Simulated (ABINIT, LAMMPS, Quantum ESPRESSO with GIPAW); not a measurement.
# Si13H2O27: which units give the 29Si lines?

The model is an amorphous hydroxylated silica of 42 atoms, Si13H2O27, relaxed by DFT. Its 29Si parameters were calculated by GIPAW (PBE, shifts against TMS).

Simulated spectrum: 29Si MAS at 25 kHz, 18.8 T (159.2 MHz), lines broadened by 2 ppm; rigid lattice, with dipolar and J couplings left out.

```json
{"δ (ppm)": "-77.5", "intensity": "0.00"}
{"δ (ppm)": "-78.8", "intensity": "0.00"}
{"δ (ppm)": "-80.0", "intensity": "0.00"}
{"δ (ppm)": "-81.3", "intensity": "0.00"}
{"δ (ppm)": "-82.6", "intensity": "0.01"}
{"δ (ppm)": "-83.8", "intensity": "0.01"}
{"δ (ppm)": "-85.1", "intensity": "0.10"}
{"δ (ppm)": "-86.4", "intensity": "0.38"}
{"δ (ppm)": "-86.6", "intensity": "0.39"}
{"δ (ppm)": "-87.6", "intensity": "0.19"}
{"δ (ppm)": "-88.9", "intensity": "0.21"}
{"δ (ppm)": "-89.9", "intensity": "0.39"}
{"δ (ppm)": "-90.2", "intensity": "0.37"}
{"δ (ppm)": "-91.4", "intensity": "0.09"}
{"δ (ppm)": "-92.7", "intensity": "0.02"}
{"δ (ppm)": "-94.0", "intensity": "0.02"}
{"δ (ppm)": "-95.2", "intensity": "0.02"}
{"δ (ppm)": "-96.5", "intensity": "0.06"}
{"δ (ppm)": "-97.8", "intensity": "0.36"}
{"δ (ppm)": "-99.0", "intensity": "0.81"}
{"δ (ppm)": "-100.3", "intensity": "0.61"}
{"δ (ppm)": "-101.6", "intensity": "0.44"}
{"δ (ppm)": "-102.8", "intensity": "0.81"}
{"δ (ppm)": "-103.2", "intensity": "0.85"}
{"δ (ppm)": "-104.1", "intensity": "0.67"}
{"δ (ppm)": "-105.4", "intensity": "0.94"}
{"δ (ppm)": "-105.8", "intensity": "1.00"}
{"δ (ppm)": "-106.6", "intensity": "0.73"}
{"δ (ppm)": "-107.9", "intensity": "0.20"}
{"δ (ppm)": "-109.2", "intensity": "0.37"}
{"δ (ppm)": "-110.4", "intensity": "0.48"}
{"δ (ppm)": "-111.7", "intensity": "0.62"}
{"δ (ppm)": "-112.0", "intensity": "0.62"}
{"δ (ppm)": "-113.0", "intensity": "0.47"}
{"δ (ppm)": "-114.3", "intensity": "0.10"}
{"δ (ppm)": "-115.5", "intensity": "0.02"}
{"δ (ppm)": "-116.8", "intensity": "0.01"}
{"δ (ppm)": "-118.1", "intensity": "0.01"}
{"δ (ppm)": "-119.3", "intensity": "0.00"}
{"δ (ppm)": "-120.6", "intensity": "0.00"}
{"δ (ppm)": "-121.8", "intensity": "0.00"}
```

Well-separated maxima, weaker and overlapping ones left out (ppm: height): -86.6: 0.39, -89.9: 0.39, -99.0: 0.81, -103.2: 0.85, -105.8: 1.00, -112.0: 0.62.

```
line  δ_iso (ppm)  span on the shift scale (ppm)
   1        -86.5                           25.2
   2        -89.9                           44.7
   3        -98.6                           14.2
   4        -99.1                           28.2
   5       -100.7                           12.1
   6       -103.0                           38.3
   7       -103.2                            9.0
   8       -105.1                           20.6
   9       -105.9                           24.6
  10       -106.3                           21.2
  11       -109.7                           14.8
  12       -111.5                           10.2
  13       -112.7                            9.9
```

Q: Sort the Si atoms by their surroundings.

In the model: Q3: lines 1, 2; Q4: lines 3, 4, 5, 6, 7, 8, 9, 10, 11, 12, 13. The classes stand apart in shift.

```
atom  surroundings    further  mean bond (Å)  bridge angle (°)  δ_iso (ppm)
Si13            Q3  next 3 Si          1.639               128        -86.5
 Si2            Q3  next 3 Si          1.636               137        -89.9
Si12            Q4  next 4 Si          1.626               138        -98.6
 Si7            Q4  next 4 Si          1.631               137        -99.1
 Si8            Q4  next 4 Si          1.640               139       -100.7
Si11            Q4  next 4 Si          1.632               142       -103.0
 Si9            Q4  next 4 Si          1.624               142       -103.2
 Si3            Q4  next 4 Si          1.630               144       -105.1
 Si4            Q4  next 4 Si          1.635               146       -105.9
 Si6            Q4  next 4 Si          1.625               144       -106.3
 Si1            Q4  next 4 Si          1.629               148       -109.7
 Si5            Q4  next 4 Si          1.616               153       -111.5
Si10            Q4  next 4 Si          1.623               155       -112.7
```

The mean 29Si shift falls with the number of bridging anions, by 17 ppm per bridge from Q3 to Q4, the order on which Qn assignments rest, though with so few atoms angles weigh in as well. Over the 11 sites of class Q4, δ_iso falls with the mean bridging angle, by 0.80 ppm for each degree (correlation -0.98). A cell this small, quenched at 20 K/ps, samples local units but gives no reliable shares of them. The protons were placed by hand on the quenched network, which was not melted with them. The response used a single k-point, (¼, ¼, ¼). In tests on three oxide cells of about 25 atoms that left errors of 1 to 3.5 ppm on Si and Al, under 1 ppm on B, Li and H and 5 to 12 ppm on O (r.m.s., against a shifted 2×2×2 mesh); other nuclei were not tested. Spans missed by up to 10 ppm on Si and Al and by tens of ppm on O, so none are given for anions. The reference line of 29Si has a scatter of 0.98 ppm. gipaw.x counted a few levels as not converged, no more than the empty bands of the run.

Wall times in the study that this comes from, which may hold more runs than are used here (PBE, Si13H2O27, 42 atoms, k-mesh 1×1×1, cutoff 50 Ry), all on 8 MPI ranks of Arm Neoverse N1, shared host:

| program | run | wall time |
| --- | --- | --- |
| Quantum ESPRESSO's pw.x | SCF | 6.1 min |
| Quantum ESPRESSO's gipaw.x | NMR shieldings | 27 min |

Each time is that of one step. Some steps read the files of earlier runs, which need not all be listed here.

[Logs are printed without paths, hosts, clocks, repeated set-up lines and the standing remarks that a program may print on its own settings, such as how far it seeks lower states.]

[Hosts, paths, dates, database ids (printed as entryN), source tags and the programs' standing remarks are cut or masked in the printed files.]

[Where a shifted k mesh is named, it is that of the shielding runs; field gradients and relaxations by the unnamed code can have run on the unshifted mesh.]

[This study's Quantum ESPRESSO runs used a patched development version (8.0dev).]
